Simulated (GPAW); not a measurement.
# zigzag Fe chain, bond 2.597 A: which magnetic order is lowest, part 2 of 2

Aim: find out whether zigzag Fe chain, bond 2.597 A carries moments, and which collinear order costs least.

GPAW 26.7.0; PBE; plane waves with GPAW's PAW setups, scalar-relativistic.

So far, largest spin moment in the augmentation sphere (μB): step 2 (order 1, typed as ferro ++) 3.09; step 3 (antiferromagnetic, start moments [2.8, -2.8] μB) 3.01.

**4. Run 3 (antiferro q=(0,0,1/2) +-+-)**

Another pattern of signs weighs the neighbour shells otherwise.

The cell is doubled to 4 atoms to hold this order. Its mesh is chosen so that both cells sample the same points.

order3.py

```python
import json
import numpy as np
from ase import Atoms
from ase.parallel import paropen, parprint
from gpaw import GPAW

atoms = Atoms(['Fe', 'Fe', 'Fe', 'Fe'],
    cell=[[12.0, 0.0, 0.0],
         [0.0, 12.0, 0.0],
         [0.0, 0.0, 6.2328]],
    scaled_positions=[[0.41343333, 0.5, 0.0],
         [0.41343333, 0.5, 0.5],
         [0.58656667, 0.5, 0.25],
         [0.58656667, 0.5, 0.75]],
    pbc=True,
    magmoms=[2.8, -2.8, 2.8, -2.8])
atoms.calc = GPAW(mode={'name': 'pw', 'ecut': 550},
    xc='PBE',
    kpts={'size': (1, 1, 5), 'gamma': True},
    occupations={'name': 'fermi-dirac', 'width': 0.1},
    convergence={'density': 1e-05, 'energy': 1e-05},
    maxiter=200,
    symmetry={'tolerance': 1e-4},
    txt='order3.txt')
e = atoms.get_potential_energy(force_consistent=True)
res = {'free_energy': e, 'energy_sigma0': atoms.get_potential_energy(), 'fermi_energy': atoms.calc.get_fermi_level()}
res['moments'] = atoms.get_magnetic_moments().tolist()
res['total'] = atoms.get_magnetic_moment()
parprint('site moments (muB):', np.round(res['moments'], 3))
parprint(f"total moment: {res['total']:.3f} muB")
parprint(f'free energy: {e:.6f} eV')
atoms.calc.write('order3.gpw')
with paropen('results.json', 'w') as f:
    json.dump(res, f)
```

On the command line:

```bash
> OMP_NUM_THREADS=1 python3 order3.py > order3.log
```

Output:

```text
site moments (muB): [ 3.047 -3.047  3.047 -3.047]
total moment: -0.000 muB
free energy: -24.025273 eV

--- order3.txt ---
Input parameters:
  mode=PW(ecut=550),
  convergence={'density': 1e-05, 'energy': 1e-05},
  kpts=MonkhorstPack(size=(1, 1, 5), gamma=True),
  maxiter=200,
  occupations=Occupations(name='fermi-dirac', width=0.1),
  symmetry=Symmetry(tolerance=0.0001),
  xc=XC(name='PBE')

[...]
|         21 |        -2.023 |     0.000 |        -2.023 |     0.000 |
|         22 |        -1.633 |     0.000 |        -1.633 |     0.000 |
|         23 |        -1.513 |     0.000 |        -1.513 |     0.000 |

Gap: 0.123 eV
Transition (v -> c):
  (s=0, k=0, n=15, [0.00, 0.00, 0.00]) -> (s=1, k=1, n=16, [0.00, 0.00, 0.20])
Direct/indirect transitions are different
Direct gap: 0.125 eV
Transition at: (s=0->1, k=0, n=15, [0.00, 0.00, 0.00])


[key lines of the parts left out:]
Free energy:     -24.025273
Converged in 36 steps
dipole moment: (-0.000406, -0.000236, -14.979131)  # |e|*Ang
Fermi level: -2.896
```

The job ended after 2.8 min (1 MPI rank of Intel Xeon 6975P-C (Granite Rapids), shared host; peak memory 0.69 GiB).

Spin moment in the augmentation sphere by atom:

| atom | spin moment in the augmentation sphere (μB) |
| --- | --- |
| Fe1 | 3.05 |
| Fe2 | -3.05 |
| Fe3 | 3.05 |
| Fe4 | -3.05 |

This step gave:

| Item | Value |
| --- | --- |
| magnetization | 0 μB |
| final state | antiferromagnetic |

It lies 234 meV a seeded atom over the first start, and its largest moment is 3.05 μB against 3.09 μB.

**5. Run 4 (no spin polarisation)**

This run holds no moments, which gives a state to set the others against.

nospin.py

```python
import json
import numpy as np
from ase import Atoms
from ase.parallel import paropen, parprint
from gpaw import GPAW

atoms = Atoms(['Fe', 'Fe'],
    cell=[[12.0, 0.0, 0.0],
         [0.0, 12.0, 0.0],
         [0.0, 0.0, 3.1164]],
    scaled_positions=[[0.41343333, 0.5, 0.0],
         [0.58656667, 0.5, 0.5]],
    pbc=True)
atoms.calc = GPAW(mode={'name': 'pw', 'ecut': 550},
    xc='PBE',
    kpts={'size': (1, 1, 10), 'gamma': True},
    occupations={'name': 'fermi-dirac', 'width': 0.1},
    convergence={'density': 1e-05, 'energy': 1e-05},
    maxiter=200,
    symmetry={'tolerance': 1e-4},
    txt='nospin.txt')
e = atoms.get_potential_energy(force_consistent=True)
res = {'free_energy': e, 'energy_sigma0': atoms.get_potential_energy(), 'fermi_energy': atoms.calc.get_fermi_level()}
parprint(f'free energy: {e:.6f} eV')
atoms.calc.write('nospin.gpw')
with paropen('results.json', 'w') as f:
    json.dump(res, f)
```

On the command line:

```bash
> OMP_NUM_THREADS=1 python3 nospin.py > nospin.log
```

Output:

```text
free energy: -9.250563 eV

--- nospin.txt ---
Input parameters:
  mode=PW(ecut=550),
  convergence={'density': 1e-05, 'energy': 1e-05},
  kpts=MonkhorstPack(size=(1, 1, 10), gamma=True),
  maxiter=200,
  occupations=Occupations(name='fermi-dirac', width=0.1),
  symmetry=Symmetry(tolerance=0.0001),
  xc=XC(name='PBE')

Diagonalizing LCAO Hamiltonian
Converting LCAO to pw mode
        .----------------------------.
[...]
|------------|---------------|-----------|
|          0 |        -6.512 |     2.000 |
|          1 |        -5.012 |     2.000 |
|          2 |        -4.110 |     2.000 |
|          3 |        -4.072 |     1.999 |
|          4 |        -3.869 |     1.994 |
[...]
|         10 |        -3.041 |     0.168 |
|         11 |        -2.714 |     0.007 |
|         12 |        -1.585 |     0.000 |
|         13 |        -0.905 |     0.000 |

No gap
No difference between direct/indirect transitions


[key lines of the parts left out:]
Free energy:      -9.250563
Converged in 18 steps
dipole moment: (-0.000120, -0.000118, -7.484903)  # |e|*Ang
Fermi level: -3.280
```

Run time: 26 s. Hardware: 1 MPI rank; peak memory 0.29 GiB.

Numbers from this step:

* final state: non-magnetic (no spin polarisation)

It lies 1615 meV a seeded atom over the first start.

**6. Ranking**

These are free energies at a smearing of 0.1 eV, so its entropy term is in the differences. They are divided by the number of seeded atoms, so that cells of unlike size compare. Wavevectors q in the names are fractions of the reciprocal vectors of the first run's cell.

Orders:

| start | final state | typed order kept | energy over the lowest (meV a seeded atom) | largest site moment (μB) | net moment (μB a primitive cell) | mesh matched | CPU time (s) |
| --- | --- | --- | --- | --- | --- | --- | --- |
| ferro ++ | ferromagnetic | yes | 0 | 3.093 | 6.825 | yes | 59.56 |
| antiferro +- | antiferromagnetic | yes | 384.7 | 3.015 | 0 | yes | 65.23 |
| antiferro q=(0,0,1/2) +-+- | antiferromagnetic | yes | 233.6 | 3.047 | 0 | yes | 165.7 |
| no spin polarisation | non-magnetic | - | 1615 | 0 | 0 | yes | 25.78 |

**7. Results**

```yaml
lowest_state_found: ferromagnetic (typed ferro ++)
largest_site_moment: 3.09 μB
next_state: antiferromagnetic, 234 meV a seeded atom higher
energy_gained_by_spin_polarisation: 1615 meV a seeded atom
```

The lowest state found is ferromagnetic, reached from the start ferro ++, with moments up to 3.09 μB. The next state costs 234 meV a seeded atom. This is the lowest of 4 finished starts, no proof of the ground state.

[Logs and program files are shortened in this print: banners, set-up blocks, solver, clock and traceback lines can be left out without a mark of their own.]

[Logs are printed without paths, hosts, clocks, repeated set-up lines and the standing remarks that a program may print on its own settings, such as how far it seeks lower states.]

[Hosts, paths, dates, database ids (printed as entryN), source tags and the programs' standing remarks are cut or masked in the printed files.]

[Where a cell is said to come from a database of computed structures, the database is the Materials Project.]
